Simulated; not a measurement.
## From LDA to G0W0: AlGa5Sb6 (zincblende [001] superlattice)

Aim: the quasiparticle gap of AlGa5Sb6 (zincblende [001] superlattice), starting from LDA.

Program: an electronic-structure code. Level of theory: LDA, then G0W0 on it, plane waves, PAW. Results are calculated unless marked as measured.

## (1) Set-up

The cell holds 12 atoms: 5 Ga, 6 Sb and 1 Al. Its edges and angles: a = 4.291 Å, b = 4.291 Å, c = 18.115 Å, α = 90.0°, β = 90.0°, γ = 90.0°. It derives from GaSb. Regions: GaSb, 10 atoms (5 Ga and 5 Sb); AlSb, 2 atoms (1 Al and 1 Sb). The structure's axis is c.

The structure was relaxed with LDA. The runs that relaxed it are not among those shown. Spin-orbit coupling is left out unless a step names it.

The logs state that the PAW files were generated under PBE.

## (2) The LDA band structure

Levels along a band path and on the mesh show where this functional puts the band edges.

This step: DFT, LDA, plane waves, PAW; PAW set soft_1.

input.yaml

```yaml
crystal:
  lattice:
    - [4.290833383, 0.0, 0.0]
    - [0.0, 4.2910209117, 0.0]
    - [0.0, 0.0, 18.1153726145]
  atoms:
    - { symbol: Ga, position: [0.0, 0.0, 0.0427845421] }
    - { symbol: Sb, position: [0.5, 0.0, 0.1257917858] }
    - { symbol: Ga, position: [0.5, 0.5, 0.2087983461] }
    - { symbol: Sb, position: [0.0, 0.5, 0.2918598462] }
    - { symbol: Ga, position: [0.0, 0.0, 0.3749094363] }
    - { symbol: Sb, position: [0.5, 0.0, 0.4579637577] }
    - { symbol: Ga, position: [0.5, 0.5, 0.5410207173] }
    - { symbol: Sb, position: [0.0, 0.5, 0.6240313952] }
    - { symbol: Ga, position: [0.0, 0.0, 0.7070315066] }
    - { symbol: Sb, position: [0.5, 0.0, 0.7903505144] }
    - { symbol: Al, position: [0.5, 0.5, 0.8749023139] }
    - { symbol: Sb, position: [0.0, 0.5, 0.9594659207] }
kpoints:
  mp_grid: { grid: [6, 6, 2] }
  band_path:
    path:
      - [[0.0, 0.0, 0.0], [0.5, 0.0, 0.0], [0.5, 0.5, 0.0], [0.0, 0.5, 0.0], [0.0, 0.0, 0.0], [0.0, 0.0, 0.5], [0.5, 0.0, 0.5], [0.5, 0.5, 0.5], [0.0, 0.5, 0.5], [0.0, 0.0, 0.5]]
      - [[0.5, 0.0, 0.0], [0.5, 0.0, 0.5]]
      - [[0.0, 0.5, 0.0], [0.0, 0.5, 0.5]]
      - [[0.5, 0.5, 0.0], [0.5, 0.5, 0.5]]
    npoints: 10
hamiltonian:
  xc: lda
  pseudopotentials: { kind: paw, paw: { folder: soft_1 }, xc_functional: pbe }
scf:
  occupations: { method: fermi_dirac, width: 0.02 }
  n_extra_bands: 8
output:
  eigenvalues: true
  write_density: true
  write_potential: true
  elf: true
  volumetric_format: npy
```

Run with:

```sh
> dft run input.yaml --threads 3 --pin off --max-ram 92160MiB --backend cuda --events-out ev --progress --plain --runs-dir out --devices 1 --max-vram 13GiB
```

Numbers of over 12 decimals in the logs are rounded to 6 here.

The program printed:

```text
Warning: 4 symmetry operations that the atoms keep within the bar at which the run's group was sought (crystal.symmetry.tolerance 1.0e-5, or twice it) were not taken beside the 4 unitary ones that the detection took (of a slab, those that keep its plane). If the more symmetric cell is meant, write the vectors of crystal.lattice to more decimals, or, with the positions in fractional coordinates, give it by lengths and [...]
scf.n_extra_bands = 8 over 79 filled bands (N_el = 158.0): the run solves 87 bands
GPUs: using 1 of 1 available (devices: 1).
Engine: dft, x86_64-unknown-linux-gnu
Pseudopotentials: kind: paw
Pseudopotential: Ga, paw, valence charge 13, recommended cutoff 420 eV (normal), soft_1/Ga.paw
Pseudopotential: Sb, paw, valence charge 15, recommended cutoff 420 eV (normal), soft_1/Sb.paw
Pseudopotential: Al, paw, valence charge 3, recommended cutoff 420 eV (normal), soft_1/Al.paw
Functional definition: SPW92
  exchange = slater_x
  correlation = pw_c
device memory: the entry about to start is reckoned to put 6.5 GiB on a device that reports 34.3 GiB free (of which the cap on the GPU budget leaves the run 13.0 GiB)
GPU FFT provider: cuFFT
GPU libraries: cuBLAS 13.8.2, cuFFT 12.4.0, cuSOLVER 12.3.4
Crystal: 12 atoms, lattice volume = 333.541 Å³
Basis set: ecut = 420 eV, 6493 PW (Γ)
Bands: 87, of which v1, the nominal top of the filled ones, is band 79 counted from 1 (78 counted from 0)
Symmetry: 4 space group operations
Space group: Pmm2 (ITA 25), of the structure as read, at distance tolerance 6.9e-5 Å
k-points: 32 of 72
Non-local potential: Ga, projectors of the file, l = 0: 2, l = 1: 2, l = 2: 3, l = 3: 1
Non-local potential: Sb, projectors of the file, l = 0: 2, l = 1: 2, l = 2: 2, l = 3: 1
Non-local potential: Al, projectors of the file, l = 0: 2, l = 1: 2, l = 2: 1
PAW form: soft (Blöchl's): semilocal exchange-correlation on the pseudo side does not see the compensation charge
PAW frozen core: Ga, regenerated for the run's functional, and the local potential with it (the file was generated under x = pbe(κ = 0.804, μ = 0.219515), c = pbe(β = 0.066725))
PAW frozen core: Sb, regenerated for the run's functional, and the local potential with it (the file was generated under x = pbe(κ = 0.804, μ = 0.219515), c = pbe(β = 0.066725))
PAW frozen core: Al, regenerated for the run's functional, and the local potential with it (the file was generated under x = pbe(κ = 0.804, μ = 0.219515), c = pbe(β = 0.066725))
PAW one-centre angular grid: Ga, 590 points (default); XC on 64 Gauss nodes
PAW one-centre angular grid: Sb, 590 points (default); XC on 64 Gauss nodes
PAW one-centre angular grid: Al, 110 points (default); XC on 64 Gauss nodes
Initial density: superposition of atomic densities (chi_scale 0.1, normalization cell, long waves kept (reshape's long-wave potential 0.02 eV rms))
Initial wavefunctions: pseudopotential atomic-orbital guess
GPU buffer pool allocated for 112500 grid points (all kernels)
GPU transforms: local potential and band sums: pruned to the plane-wave sphere, on 30×30×125
Functional: x = slater, c = lda
SCF iter   1: F=—  HF=-57065.390212 eV  |F-HF|=—  |Δ(HF+E_count)|=         —  Δρ=3.18e-2  dr2=2.79e0  ethr=3.10e-3  ⟨swp⟩=6.2  Hψ=10475  notcnv=0
preconditioner: auto → Resta (q_TF=auto, 2.409 Å⁻¹)  ε∞=3.6  [insulator: Δε(μ)=0.215 eV  Ē_g=12.509 eV  σ=0.020 eV  W_gap=0.99  n_scr=84 (ndim 8)  ℏωp=20.1 eV  f_vac=0.001  D(μ)=0.02/eV (n_scr^D=0)  ε∞_Penn≈3.6]
SCF iter   2: F=—  HF=-57064.856807 eV  |F-HF|=—  |Δ(HF+E_count)|=   5.33e-1  Δρ=1.81e-2  dr2=9.76e-1  ethr=1.76e-3  ⟨swp⟩=2.0  Hψ=3566  notcnv=0  defer=81
SCF iter   3: F=—  HF=-57064.587593 eV  |F-HF|=—  |Δ(HF+E_count)|=   2.69e-1  Δρ=1.84e-3  dr2=1.86e-2  ethr=6.17e-4  ⟨swp⟩=2.3  Hψ=3666  notcnv=0  defer=81
SCF iter   4: F=—  HF=-57064.588151 eV  |F-HF|=—  |Δ(HF+E_count)|=   5.59e-4  Δρ=1.50e-3  dr2=5.38e-3  ethr=1.18e-5  ⟨swp⟩=2.9  Hψ=5950  notcnv=0  defer=81
SCF iter   5: F=—  HF=-57064.587650 eV  |F-HF|=—  |Δ(HF+E_count)|=   5.01e-4  Δρ=4.20e-4  dr2=9.25e-4  ethr=3.40e-6  ⟨swp⟩=2.0  Hψ=4440  notcnv=0  defer=81
SCF iter   6: F=—  HF=-57064.586268 eV  |F-HF|=—  |Δ(HF+E_count)|=   1.38e-3  Δρ=1.22e-4  dr2=6.58e-5  ethr=5.85e-7  ⟨swp⟩=2.0  Hψ=4271  notcnv=0  defer=81
SCF iter   7: F=—  HF=-57064.587070 eV  |F-HF|=—  |Δ(HF+E_count)|=   8.03e-4  Δρ=3.76e-5  dr2=1.21e-5  ethr=4.16e-8  ⟨swp⟩=2.0  Hψ=4342  notcnv=0  defer=81
SCF iter   8: F=—  HF=-57064.587072 eV  |F-HF|=—  |Δ(HF+E_count)|=   1.61e-6  Δρ=1.50e-5  dr2=6.75e-6  ethr=7.64e-9  ⟨swp⟩=2.0  Hψ=4280  notcnv=0  defer=81
SCF iter   9: F=—  HF=-57064.587072 eV  |F-HF|=—  |Δ(HF+E_count)|=   2.55e-7  Δρ=8.73e-6  dr2=8.42e-7  ethr=4.27e-9  ⟨swp⟩=2.0  Hψ=2944  notcnv=0  defer=81
SCF iter  10: F=-57064.587071 eV  HF=-57064.587072 eV  |F-HF|=5.96e-8  |Δ(HF+E_count)|=   1.50e-7  Δρ=2.42e-6  dr2=8.57e-8  ethr=6.33e-11  ⟨swp⟩=8.4  Hψ=9870  notcnv=0
SCF 1 converged in 10 iterations: F = -57064.587071 eV  dr2 = 8.57e-8
  greatest PAW one-centre occupation: 0.996 electrons in one spin orbital (limit 2), on the Sb atom at site 3 (counted from 0), in its partial waves of l = 2
device memory: the entry about to start is reckoned to put 5.5 GiB on a device that reports 34.1 GiB free (of which the cap on the GPU budget leaves the run 13.0 GiB)
NSCF: frozen V_eff on 124 k-points
SCF converged after 10 iterations
Free energy (F): -57064.587071 eV
Harris-Foulkes:  -57064.587072 eV  (|F-HF|=5.96e-8)
Internal energy: -57064.587047 eV  (E = F + TS)
E sigma→0 (E₀):  -57064.587059 eV
Entropy (-TS):   -0.000024 eV (-0.002 meV/atom)
Fermi energy:    7.802300 eV
--- Per-component energies (eV) ---
  E_band       = -1499.392061
  E_kinetic    = 1576.799168
  E_local      = -20024.128320  (includes V_loc(G=0)·N_el)
  E_nonlocal   = 1922.487970
  E_hartree    = 10054.794693
  E_xc         = -942.490139
  E_vxc        = -857.626180  (∫ρ·V_xc dr)
  E_paw        = -36402.564097  (= ΣΔE_a)
  E_vpaw       = -4226.525352  (= ΣTr[D̂ρ^β])
  E_aug_tail   = -0.000384  (compensation charges beyond the density's cutoff)
  E_ewald      = -13261.536926
  E_core_change = 12.050989  (= ΣΔE_core)
  E_smearing   = -0.000024  (= −TS)
  E_closure    = -0.000000  (closes the sum)
  Σ components = -57064.587071   (vs F -57064.587071, Δ=0.00e0)
--- Band table (eV; the first three rows and the last of 32) ---
  k-point 0: bands = [... 75 lower, 6.6545, 7.6574, 7.6579, 7.6724, 7.9188, 8.4982, 8.5032, 8.6863, ... 4 higher]
  k-point 1: bands = [... 75 lower, 7.2483, 7.2488, 7.3477, 7.3481, 8.4015, 8.4861, 8.7844, 8.8920, ... 4 higher]
  k-point 2: bands = [... 75 lower, 6.7092, 6.7407, 6.9567, 7.5327, 8.7789, 9.0540, 9.1032, 9.1693, ... 4 higher]
  k-point 31: bands = [... 75 lower, 4.8695, 4.8695, 4.8970, 4.8971, 8.9134, 9.0715, 9.0834, 9.1738, ... 4 higher]
```

The job ended after 29 s (1 × NVIDIA H100 80GB HBM3 (shared by 6 runs) with 3 threads of AMD EPYC 7R13 (Zen 3), shared host; peak memory 1.3 GiB; 68 s of CPU time).

The column dr2 measures how far the density is from self-consistency, as an energy; F and HF (Harris–Foulkes) agree once it is small.

This step gave:

| Property | Result |
| --- | --- |
| filled bands | 79 |
| gap | 0.2464 eV |
| valence top at | Γ |
| conduction bottom at | Γ |
| least direct gap | 0.2464 eV |

Over mesh and path the gap is 0.246 eV, direct, at k = Γ. The program's warnings for this run: near symmetry operations not taken.

The electronic bands at the labelled points (eV, zero at the top of the highest nominally filled band):

```
    point  band 76  band 77  band 78  band 79  band 80  band 81  band 82  band 83
        Γ    -1.02    -0.01    -0.01     0.00     0.25     0.83     0.83     1.01
  halfway    -0.94    -0.87    -0.84    -0.31     0.91     1.10     1.34     1.62
        X    -1.21    -1.20    -1.20    -1.20     0.98     1.04     1.05     1.37
  halfway    -1.95    -1.94    -1.93    -1.93     1.68     1.72     1.77     1.88
        S    -2.61    -2.61    -2.61    -2.60     0.79     1.01     1.10     1.10
  halfway    -1.95    -1.94    -1.93    -1.93     1.68     1.72     1.77     1.88
        Y    -1.21    -1.20    -1.20    -1.20     0.98     1.04     1.05     1.37
  halfway    -0.94    -0.87    -0.84    -0.31     0.91     1.10     1.34     1.62
        Γ    -1.02    -0.01    -0.01     0.00     0.25     0.83     0.83     1.01
  halfway    -0.71    -0.57    -0.11    -0.11     0.71     0.78     0.88     1.09
        Z    -0.42    -0.42    -0.32    -0.32     0.73     0.81     1.11     1.22
  halfway    -0.94    -0.88    -0.55    -0.48     1.08     1.18     1.41     1.45
        U    -1.18    -1.18    -1.16    -1.13     0.36     0.60     1.75     1.78
  halfway    -2.15    -2.14    -1.93    -1.92     1.49     1.54     1.57     1.74
        R    -2.80    -2.80    -2.78    -2.78     1.24     1.40     1.41     1.50
  halfway    -2.15    -2.14    -1.93    -1.92     1.49     1.54     1.57     1.74
        T    -1.18    -1.18    -1.16    -1.13     0.36     0.60     1.75     1.78
  halfway    -0.94    -0.88    -0.55    -0.48     1.08     1.18     1.41     1.45
        Z    -0.42    -0.42    -0.32    -0.32     0.73     0.81     1.11     1.22
jump to X    -1.21    -1.20    -1.20    -1.20     0.98     1.04     1.05     1.37
  halfway    -1.22    -1.22    -1.19    -1.19     0.58     0.78     1.45     1.62
        U    -1.18    -1.18    -1.16    -1.13     0.36     0.60     1.75     1.78
jump to Y    -1.21    -1.20    -1.20    -1.20     0.98     1.04     1.05     1.37
  halfway    -1.22    -1.22    -1.19    -1.19     0.58     0.78     1.45     1.62
        T    -1.18    -1.18    -1.16    -1.13     0.36     0.60     1.75     1.78
jump to S    -2.61    -2.61    -2.61    -2.60     0.79     1.01     1.10     1.10
```

Electrostatic potential energy in the ca plane at fractional y = 0.500, with atoms of Ga and Sb and Al within 0.2 Å of it. With pseudopotentials it is smooth inside the atoms' cores, unlike the true potential.

Ten even steps from '0' (-32 eV) to '9' (14 eV), each cell a mean:
```
38999999986100058999999984000278999999873000
68999999887411478999999886312589999998886212
89999998767777789999987767767899999987667767
99999986897788999999986886788999999875556889
99999987999689999999878998789999999866985789
99999986999689999999877997789999999865875789
99999987676788899999986776788899999875556888
78999998877644689999998877645789999988777545
58999999987200268999999885100379999999884001
27999999985000058999999983000178999999872000
```
Columns run along c (18.1 Å; values clipped at the 3rd and 97th percentile), rows up along a (4.3 Å). Atoms in or near the plane, at fractional coordinates: Ga at (0.21, 0.50), Sb at (0.29, 0.00), Ga at (0.54, 0.50), Sb at (0.62, 0.00), Al at (0.87, 0.50), Sb at (0.96, 0.00).

Valence density in the ca plane at fractional y = 0.500, with atoms of Ga and Sb and Al within 0.2 Å of it. It is the smooth field of the valence electrons, not physical close to the nuclei.

Ten steps, logarithmic in the rise over the least value, from '0' (0 e/Å³) to '9' (32 e/Å³), each cell a mean:
```
21000000001477410000000012576310000000013676
10000000011244210000000011343100000000012343
00000000111111100000000111111000000000011111
00000001453110000000002552100000000000001100
00000002797200000000014995100000000000000000
00000002685200000000013784100000000000001000
00000001232110000000001232110000000000011110
10000000011122100000000111222100000000011221
20000000001355310000000012465210000000012464
31000000001577520000000012687410000000013686
```
Columns run along c (18.1 Å), rows up along a (4.3 Å). Atoms in or near the plane, at fractional coordinates: Ga at (0.21, 0.50), Sb at (0.29, 0.00), Ga at (0.54, 0.50), Sb at (0.62, 0.00), Al at (0.87, 0.50), Sb at (0.96, 0.00).

(Part 1 of 3 ends here.)

[Paths, hosts, dates, memory and timing lines, banners, echoed tables and standing remarks are left out of the program output.]

[Logs are printed without paths, hosts, clocks, repeated set-up lines and the standing remarks that a program may print on its own settings, such as how far it seeks lower states.]

[Runs of the session that timed out or met a known fault of the program may be left out.]

[Cells called generated may have been cut or substituted from an entry of the Crystallography Open Database or the Materials Project.]

[Hosts, paths, dates, database ids (printed as entryN), source tags and the programs' standing remarks are cut or masked in the printed files.]

[Where an RPA ε∞ is given, it is that of the G0W0 mesh and is not shown converged in it. Names of k-points follow the symmetry that the program found, which can be lower than the space group named. Band edges on a path are those of the sampled points; other points can move an edge, and change direct to indirect where valleys lie close.]

[Hybrid gaps are those of their k-mesh and are not shown converged in it.]
